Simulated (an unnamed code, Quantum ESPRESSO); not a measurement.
# vacuum gap of 4.5 Å between two Al(100) faces: convergence of pwcond's basis, part 3 of 4

Wanted: accuracy against time for the layer-matching basis. The junction: vacuum gap of 4.5 Å between two Al(100) faces.

Quantum ESPRESSO 7.5; plane-wave DFT, PBE, GBRV ultrasoft pseudopotentials; cross-check by the unnamed code with PAW datasets.

So far. Step 2 (Self-consistent run): The run needed 20 iterations to bring the estimated error under 1e-07 Ry; the largest force on any atom, held or free, is 0.15 eV/Å.

### Step 4. Transmission with pwcond.x: ewind 6 Ry, epsproj 1e-07, nz1 11

Level of this step: transmission by pwcond, lead and junction from one cell; plane-wave DFT, PBE, GBRV ultrasoft pseudopotentials (Quantum ESPRESSO).

prefixt takes both regions from one run: the lead from 0 to bdl, the scattering region from bdl to bds (units of alat). ikind = 1 puts the same lead on both sides. The program's T_tot counts both spins in a run without spin; the tables below give T per spin.

File w6_p1e-07_n11.in:

```
&inputcond
  outdir = './out'
  prefixt = 'scf'
  tran_file = 'w6_p1e-07_n11.dat'
  bdl = 2.8284271247
  bds = 9.3534124719
  ikind = 1
  ewind = 6.0
  epsproj = 1e-07
  nz1 = 11
  energy0 = 0.4
  denergy = -0.4
/
10
  0.00000000 0.00000000 0.02777778
  0.00000000 0.16666667 0.11111111
  0.00000000 0.33333333 0.11111111
  0.00000000 0.50000000 0.05555556
  0.16666667 0.16666667 0.11111111
  0.16666667 0.33333333 0.22222222
  0.16666667 0.50000000 0.11111111
  0.33333333 0.33333333 0.11111111
  0.33333333 0.50000000 0.11111111
  0.50000000 0.50000000 0.02777778
3
```

Command:

```
$ OMP_NUM_THREADS=1 mpirun -n 4 pwcond.x -in w6_p1e-07_n11.in > w6_p1e-07_n11.out
```

The program printed:

```text
[banner, memory and clock lines left out]
Program PWCOND v.7.5 starts

          URL

     ./out/scf.save/

     IMPORTANT: XC functional enforced from input :
     Exchange-correlation= PBE
                           (   1   4   3   4   0   0   0)
     Any further DFT definition will be discarded
     Please, verify this is what you really want

     negative rho (up, down):  5.844E-06 0.000E+00
     Reading collected, re-writing distributed wavefunctions

===== INPUT FILE containing all the regions =====

     GEOMETRY:

     lattice parameter (alat)  =       5.3984  a.u.
     the volume                =    1471.5187 (a.u.)^3
     the cross section         =      29.1427 (a.u.)^2
     l of the unit cell        =       9.3534 (alat)
     number of atoms/cell      =           12
     number of atomic types    =            1

     crystal axes: (cart. coord. in units of alat)
               a(1) = (  1.0000  0.0000  0.0000 )
               a(2) = (  0.0000  1.0000  0.0000 )
               a(3) = (  0.0000  0.0000  9.3534 )

   Cartesian axes

     site n.     atom                  positions (alat units)
          1        Al     tau(  1)=(  0.0000  0.0000  9.3534  )
          2        Al     tau(  2)=(  0.5000  0.5000  0.7071  )
          3        Al     tau(  3)=(  0.0000  0.0000  1.4142  )
          4        Al     tau(  4)=(  0.5000  0.5000  2.1213  )
          5        Al     tau(  5)=(  0.0000  0.0000  2.8284  )
          6        Al     tau(  6)=(  0.5000  0.5000  3.5355  )
          7        Al     tau(  7)=(  0.0000  0.0000  5.1108  )
          8        Al     tau(  8)=(  0.5000  0.5000  5.8179  )
          9        Al     tau(  9)=(  0.0000  0.0000  6.5250  )
         10        Al     tau( 10)=(  0.5000  0.5000  7.2321  )
         11        Al     tau( 11)=(  0.0000  0.0000  7.9392  )
         12        Al     tau( 12)=(  0.5000  0.5000  8.6463  )

     nr1s                      =           24
     nr2s                      =           24
     nr3s                      =          216
     nr1sx                     =           24
     nr2sx                     =           24
     nr3sx                     =          216
     nr1                       =           25
     nr2                       =           25
     nr3                       =          240
     nr1x                      =           25
     nr2x                      =           25
     nr3x                      =          240

 _______________________________
  Radii of nonlocal spheres:

     type       ibeta     ang. mom.          radius (alat units)
       Al         1         0                    0.3554
       Al         2         1                    0.3554
       Al         3         2                    0.3554
----- General information -----

--- T calc. with identical leads (ikind=1) ---

     nrx                       =           24
     nry                       =           24
     nz1                       =           11

     energy0               =         4.0E-01
     denergy               =        -4.0E-01
     nenergy               =          3
     ecut2d                =         4.0E+01
     ewind                 =         6.0E+00
     epsproj               =         1.0E-07

     number of k_|| points=   10
                       cryst. coord.
        k(    1) = (   0.0000000   0.0000000), wk =   0.0277778
        k(    2) = (   0.0000000   0.1666667), wk =   0.1111111
        k(    3) = (   0.0000000   0.3333333), wk =   0.1111111
        k(    4) = (   0.0000000   0.5000000), wk =   0.0555556
        k(    5) = (   0.1666667   0.1666667), wk =   0.1111111
        k(    6) = (   0.1666667   0.3333333), wk =   0.2222222
        k(    7) = (   0.1666667   0.5000000), wk =   0.1111111
        k(    8) = (   0.3333333   0.3333333), wk =   0.1111111
        k(    9) = (   0.3333333   0.5000000), wk =   0.1111111
        k(   10) = (   0.5000000   0.5000000), wk =   0.0277778
----- Information about left/right lead -----

     nocros                   =            9
     noins                    =           27
     norb                     =           45
     norbf                    =           81
     nrz                      =           65

      iorb      type   ibeta   ang. mom.   m       position (alat)
        1        1       1        0        1   taunew(   1)=(  0.0000  0.0000  0.0000)
        2        1       2        1        1   taunew(   2)=(  0.0000  0.0000  0.0000)
        3        1       2        1        2   taunew(   3)=(  0.0000  0.0000  0.0000)
        4        1       2        1        3   taunew(   4)=(  0.0000  0.0000  0.0000)
        5        1       3        2        1   taunew(   5)=(  0.0000  0.0000  0.0000)
        6        1       3        2        2   taunew(   6)=(  0.0000  0.0000  0.0000)
        7        1       3        2        3   taunew(   7)=(  0.0000  0.0000  0.0000)
        8        1       3        2        4   taunew(   8)=(  0.0000  0.0000  0.0000)
        9        1       3        2        5   taunew(   9)=(  0.0000  0.0000  0.0000)
       10        1       1        0        1   taunew(  10)=(  0.5000  0.5000  0.7071)
       11        1       2        1        1   taunew(  11)=(  0.5000  0.5000  0.7071)
       12        1       2        1        2   taunew(  12)=(  0.5000  0.5000  0.7071)
       13        1       2        1        3   taunew(  13)=(  0.5000  0.5000  0.7071)
       14        1       3        2        1   taunew(  14)=(  0.5000  0.5000  0.7071)
       15        1       3        2        2   taunew(  15)=(  0.5000  0.5000  0.7071)
       16        1       3        2        3   taunew(  16)=(  0.5000  0.5000  0.7071)
       17        1       3        2        4   taunew(  17)=(  0.5000  0.5000  0.7071)
       18        1       3        2        5   taunew(  18)=(  0.5000  0.5000  0.7071)
       19        1       1        0        1   taunew(  19)=(  0.0000  0.0000  1.4142)
       20        1       2        1        1   taunew(  20)=(  0.0000  0.0000  1.4142)
       21        1       2        1        2   taunew(  21)=(  0.0000  0.0000  1.4142)
       22        1       2        1        3   taunew(  22)=(  0.0000  0.0000  1.4142)
       23        1       3        2        1   taunew(  23)=(  0.0000  0.0000  1.4142)
       24        1       3        2        2   taunew(  24)=(  0.0000  0.0000  1.4142)
       25        1       3        2        3   taunew(  25)=(  0.0000  0.0000  1.4142)
       26        1       3        2        4   taunew(  26)=(  0.0000  0.0000  1.4142)
       27        1       3        2        5   taunew(  27)=(  0.0000  0.0000  1.4142)
       28        1       1        0        1   taunew(  28)=(  0.5000  0.5000  2.1213)
[...]
58        1       2        1        3   taunew(  58)=(  0.0000  0.0000  5.1108)
       59        1       3        2        1   taunew(  59)=(  0.0000  0.0000  5.1108)
       60        1       3        2        2   taunew(  60)=(  0.0000  0.0000  5.1108)
       61        1       3        2        3   taunew(  61)=(  0.0000  0.0000  5.1108)
       62        1       3        2        4   taunew(  62)=(  0.0000  0.0000  5.1108)
       63        1       3        2        5   taunew(  63)=(  0.0000  0.0000  5.1108)
       64        1       1        0        1   taunew(  64)=(  0.5000  0.5000  5.8179)
       65        1       2        1        1   taunew(  65)=(  0.5000  0.5000  5.8179)
       66        1       2        1        2   taunew(  66)=(  0.5000  0.5000  5.8179)
       67        1       2        1        3   taunew(  67)=(  0.5000  0.5000  5.8179)
       68        1       3        2        1   taunew(  68)=(  0.5000  0.5000  5.8179)
       69        1       3        2        2   taunew(  69)=(  0.5000  0.5000  5.8179)
       70        1       3        2        3   taunew(  70)=(  0.5000  0.5000  5.8179)
       71        1       3        2        4   taunew(  71)=(  0.5000  0.5000  5.8179)
       72        1       3        2        5   taunew(  72)=(  0.5000  0.5000  5.8179)
       73        1       1        0        1   taunew(  73)=(  0.0000  0.0000  6.5250)
       74        1       2        1        1   taunew(  74)=(  0.0000  0.0000  6.5250)
       75        1       2        1        2   taunew(  75)=(  0.0000  0.0000  6.5250)
       76        1       2        1        3   taunew(  76)=(  0.0000  0.0000  6.5250)
       77        1       3        2        1   taunew(  77)=(  0.0000  0.0000  6.5250)
       78        1       3        2        2   taunew(  78)=(  0.0000  0.0000  6.5250)
       79        1       3        2        3   taunew(  79)=(  0.0000  0.0000  6.5250)
       80        1       3        2        4   taunew(  80)=(  0.0000  0.0000  6.5250)
       81        1       3        2        5   taunew(  81)=(  0.0000  0.0000  6.5250)
 ngper, shell number =           97          16
 ngper, n2d =           97          96
---  E-Ef =    0.4000000  k =    0.0000000   0.0000000
---  ie =          1  ik =          1
 Nchannels of the left tip =            1
 Right moving states:
   k1(2pi/a)   k2(2pi/a)   E-Ef (eV)
   0.2785535  -0.0000029   0.4000000
 Left moving states:
   k1(2pi/a)   k2(2pi/a)   E-Ef (eV)
  -0.2785535  -0.0000029   0.4000000

 to transmit
 Band j to band i transmissions and reflections:
    j         i     |T_ij|^2    |R_ij|^2

    1 -->     1     0.32315     0.67685
   Total T_j, R_j =    0.32315  0.67685

E-Ef(ev), T(x2 spins) =    0.4000000   0.6462904
---  E-Ef =    0.0000000  k =    0.0000000   0.0000000
---  ie =          2  ik =          1
 Nchannels of the left tip =            1
 Right moving states:
   k1(2pi/a)   k2(2pi/a)   E-Ef (eV)
   0.2353736  -0.0000029   0.0000000
 Left moving states:
   k1(2pi/a)   k2(2pi/a)   E-Ef (eV)
  -0.2353736  -0.0000029   0.0000000

 to transmit
 Band j to band i transmissions and reflections:
    j         i     |T_ij|^2    |R_ij|^2

    1 -->     1     0.25681     0.74319
   Total T_j, R_j =    0.25681  0.74319

E-Ef(ev), T(x2 spins) =    0.0000000   0.5136207
---  E-Ef =   -0.4000000  k =    0.0000000   0.0000000
---  ie =          3  ik =          1
 Nchannels of the left tip =            1
 Right moving states:
   k1(2pi/a)   k2(2pi/a)   E-Ef (eV)
   0.1906324  -0.0000030  -0.4000000
 Left moving states:
   k1(2pi/a)   k2(2pi/a)   E-Ef (eV)
  -0.1906324  -0.0000030  -0.4000000

 to transmit
 Band j to band i transmissions and reflections:
    j         i     |T_ij|^2    |R_ij|^2

    1 -->     1     0.19526     0.80474
   Total T_j, R_j =    0.19526  0.80474

E-Ef(ev), T(x2 spins) =   -0.4000000   0.3905143
 ngper, shell number =           93          52
 ngper, n2d =           93          93
[... further energies and points left out ...]
---  E-Ef =    0.4000000  k =    0.5000000   0.5000000
---  ie =          1  ik =         10
 Nchannels of the left tip =            2
 Right moving states:
   k1(2pi/a)   k2(2pi/a)   E-Ef (eV)
   0.2607006  -0.0000047   0.4000000
   0.2607006  -0.0000047   0.4000000
 Left moving states:
   k1(2pi/a)   k2(2pi/a)   E-Ef (eV)
  -0.2607006  -0.0000047   0.4000000
  -0.2607006  -0.0000047   0.4000000

 to transmit
 Band j to band i transmissions and reflections:
    j         i     |T_ij|^2    |R_ij|^2

    1 -->     1     0.00272     0.03087
    1 -->     2     0.00000     0.96642
   Total T_j, R_j =    0.00272  0.99728

    2 -->     1     0.00000     0.96642
    2 -->     2     0.00272     0.03087
   Total T_j, R_j =    0.00272  0.99728

E-Ef(ev), T(x2 spins) =    0.4000000   0.0108758
---  E-Ef =    0.0000000  k =    0.5000000   0.5000000
---  ie =          2  ik =         10
 Nchannels of the left tip =            4
 Right moving states:
   k1(2pi/a)   k2(2pi/a)   E-Ef (eV)
  -0.1130825   0.0000017   0.0000000
  -0.1198688  -0.0000085   0.0000000
   0.1826401  -0.0000048   0.0000000
   0.1826401  -0.0000048   0.0000000
 Left moving states:
   k1(2pi/a)   k2(2pi/a)   E-Ef (eV)
   0.1130825   0.0000017   0.0000000
   0.1198688  -0.0000085   0.0000000
  -0.1826401  -0.0000048   0.0000000
  -0.1826401  -0.0000048   0.0000000

 to transmit
 Band j to band i transmissions and reflections:
    j         i     |T_ij|^2    |R_ij|^2

    1 -->     1     0.00037     0.99963
    1 -->     2     0.00000     0.00000
    1 -->     3     0.00000     0.00000
    1 -->     4     0.00000     0.00000
   Total T_j, R_j =    0.00037  0.99963

    2 -->     1     0.00000     0.00000
    2 -->     2     0.00036     0.99964
    2 -->     3     0.00000     0.00000
    2 -->     4     0.00000     0.00000
   Total T_j, R_j =    0.00036  0.99964

    3 -->     1     0.00000     0.00000
    3 -->     2     0.00000     0.00000
    3 -->     3     0.00199     0.04797
    3 -->     4     0.00000     0.95004
   Total T_j, R_j =    0.00199  0.99801

    4 -->     1     0.00000     0.00000
    4 -->     2     0.00000     0.00000
    4 -->     3     0.00000     0.95004
    4 -->     4     0.00199     0.04797
   Total T_j, R_j =    0.00199  0.99801

E-Ef(ev), T(x2 spins) =    0.0000000   0.0094265
---  E-Ef =   -0.4000000  k =    0.5000000   0.5000000
---  ie =          3  ik =         10
 Nchannels of the left tip =            4
 Right moving states:
   k1(2pi/a)   k2(2pi/a)   E-Ef (eV)
   0.0990471  -0.0000050  -0.4000000
   0.0990471  -0.0000050  -0.4000000
  -0.2503160   0.0000017  -0.4000000
  -0.2545982  -0.0000083  -0.4000000
 Left moving states:
   k1(2pi/a)   k2(2pi/a)   E-Ef (eV)
  -0.0990471  -0.0000050  -0.4000000
  -0.0990471  -0.0000050  -0.4000000
   0.2503160   0.0000017  -0.4000000
   0.2545982  -0.0000083  -0.4000000

 to transmit
 Band j to band i transmissions and reflections:
    j         i     |T_ij|^2    |R_ij|^2

    1 -->     1     0.00146     0.52399
    1 -->     2     0.00000     0.47455
    1 -->     3     0.00000     0.00000
    1 -->     4     0.00000     0.00000
   Total T_j, R_j =    0.00146  0.99854

    2 -->     1     0.00000     0.47455
    2 -->     2     0.00146     0.52399
    2 -->     3     0.00000     0.00000
    2 -->     4     0.00000     0.00000
   Total T_j, R_j =    0.00146  0.99854

    3 -->     1     0.00000     0.00000
    3 -->     2     0.00000     0.00000
    3 -->     3     0.00053     0.99947
    3 -->     4     0.00000     0.00000
   Total T_j, R_j =    0.00053  0.99947

    4 -->     1     0.00000     0.00000
    4 -->     2     0.00000     0.00000
    4 -->     3     0.00000     0.00000
    4 -->     4     0.00051     0.99949
   Total T_j, R_j =    0.00051  0.99949

E-Ef(ev), T(x2 spins) =   -0.4000000   0.0079433
   T_tot     0.40000      0.17452E+00
   T_tot     0.00000      0.12368E+00
   T_tot    -0.40000      0.85887E-01

Note: The following floating-point exceptions are signalling: IEEE_UNDERFLOW_FLAG
Note: The following floating-point exceptions are signalling: IEEE_UNDERFLOW_FLAG
Note: The following floating-point exceptions are signalling: IEEE_UNDERFLOW_FLAG
Note: The following floating-point exceptions are signalling: IEEE_UNDERFLOW_FLAG
```

Numbers from this step:

- lead channels at the Fermi level, one spin: 1.472
- transmission at the Fermi level, one spin: 0.06184
- conductance: 0.06184 G₀

Per spin; mean over the k mesh across the current. Table of open channels, zone mean by energy, zero at the Fermi level:

```tsv
energy (eV)	open channels, zone mean
-0.400	1.36
0.000	1.47
0.400	1.53
```

Per spin; mean over the k mesh across the current. Transmission, zone mean against energy, zero at the Fermi level:

```tsv
energy (eV)	transmission, zone mean
-0.400	0.0429
0.000	0.0618
0.400	0.0873
```

At 0.000 eV; k in fractions of b1, b2. Transmission by k point:

```tsv
k1	k2	weight	t	channels
0	0	0.02778	0.2568	1
0	0.1667	0.1111	0.1862	1
0	0.3333	0.1111	0.002442	1
0	0.5	0.05556	0.08446	2
0.1667	0.1667	0.1111	0.1135	1
0.1667	0.3333	0.2222	2.40e-4	1
0.1667	0.5	0.1111	0.06122	2
0.3333	0.3333	0.1111	0.0641	2
0.3333	0.5	0.1111	0.021	2
0.5	0.5	0.02778	0.004713	4
```

### Step 5. The open system: ewind 4 Ry, epsproj 1e-05, nz1 7

w4_p1e-05_n7.in is the input of step 4 with these lines changed:

```diff
@@ -3,3 +3,3 @@
   prefixt = 'scf'
-  tran_file = 'w6_p1e-07_n11.dat'
+  tran_file = 'w4_p1e-05_n7.dat'
   bdl = 2.8284271247
@@ -7,5 +7,5 @@
   ikind = 1
-  ewind = 6.0
-  epsproj = 1e-07
-  nz1 = 11
+  ewind = 4.0
+  epsproj = 1e-05
+  nz1 = 7
   energy0 = 0.4
```

Command:

```
$ OMP_NUM_THREADS=1 mpirun -n 4 pwcond.x -in w4_p1e-05_n7.in > w4_p1e-05_n7.out
```

The program printed:

```text
[banner, memory and clock lines left out]
Program PWCOND v.7.5 starts
[citation notice left out]

[...]
./out/scf.save/

[...]
negative rho (up, down):  5.844E-06 0.000E+00
     Reading collected, re-writing distributed wavefunctions

===== INPUT FILE containing all the regions =====

     GEOMETRY:

     lattice parameter (alat)  =       5.3984  a.u.
     the volume                =    1471.5187 (a.u.)^3
     the cross section         =      29.1427 (a.u.)^2
     l of the unit cell        =       9.3534 (alat)
[...]
2 -->     3     0.00000     0.00000
    2 -->     4     0.00000     0.00000
   Total T_j, R_j =    0.00146  0.99854

    3 -->     1     0.00000     0.00000
    3 -->     2     0.00000     0.00000
    3 -->     3     0.00053     0.99947
    3 -->     4     0.00000     0.00000
   Total T_j, R_j =    0.00053  0.99947

    4 -->     1     0.00000     0.00000
    4 -->     2     0.00000     0.00000
    4 -->     3     0.00000     0.00000
    4 -->     4     0.00051     0.99949
   Total T_j, R_j =    0.00051  0.99949

E-Ef(ev), T(x2 spins) =   -0.4000000   0.0079415
   T_tot     0.40000      0.17451E+00
   T_tot     0.00000      0.12380E+00
   T_tot    -0.40000      0.85871E-01

[...]
```

This step gave:

| Item | Value |
| --- | --- |
| transmission at the Fermi level, one spin | 0.06190 |
| conductance | 0.06190 G₀ |

Per spin; mean over the k mesh across the current. The open channels, zone mean by energy, zero at the Fermi level:

```tsv
energy (eV)	open channels, zone mean
-0.400	1.36
0.000	1.47
0.400	1.53
```

Per spin; mean over the k mesh across the current. Table of transmission, zone mean by energy, zero at the Fermi level:

```tsv
energy (eV)	transmission, zone mean
-0.400	0.0429
0.000	0.0619
0.400	0.0873
```

At 0.000 eV; k in fractions of b1, b2. Transmission by k point:

```tsv
k1	k2	weight	t	channels
0	0	0.02778	0.2568	1
0	0.1667	0.1111	0.1862	1
0	0.3333	0.1111	0.002442	1
0	0.5	0.05556	0.08446	2
0.1667	0.1667	0.1111	0.1135	1
0.1667	0.3333	0.2222	2.41e-4	1
0.1667	0.5	0.1111	0.06122	2
0.3333	0.3333	0.1111	0.06469	2
0.3333	0.5	0.1111	0.02099	2
0.5	0.5	0.02778	0.004712	4
```

T at the Fermi level is 0.06190 against 0.06184 in the largest basis.

(Part 3 of 4 ends here.)

[Logs are printed without paths, hosts, clocks, repeated set-up lines and the standing remarks that a program may print on its own settings, such as how far it seeks lower states.]

[Hosts, paths, dates, database ids (printed as entryN), source tags and the programs' standing remarks are cut or masked in the printed files.]

[Maps of the electrostatic potential energy from the unnamed code leave out the sawtooth potential of an applied field or a dipole correction, so their vacuum need not be flat; planar profiles and work functions include it.]
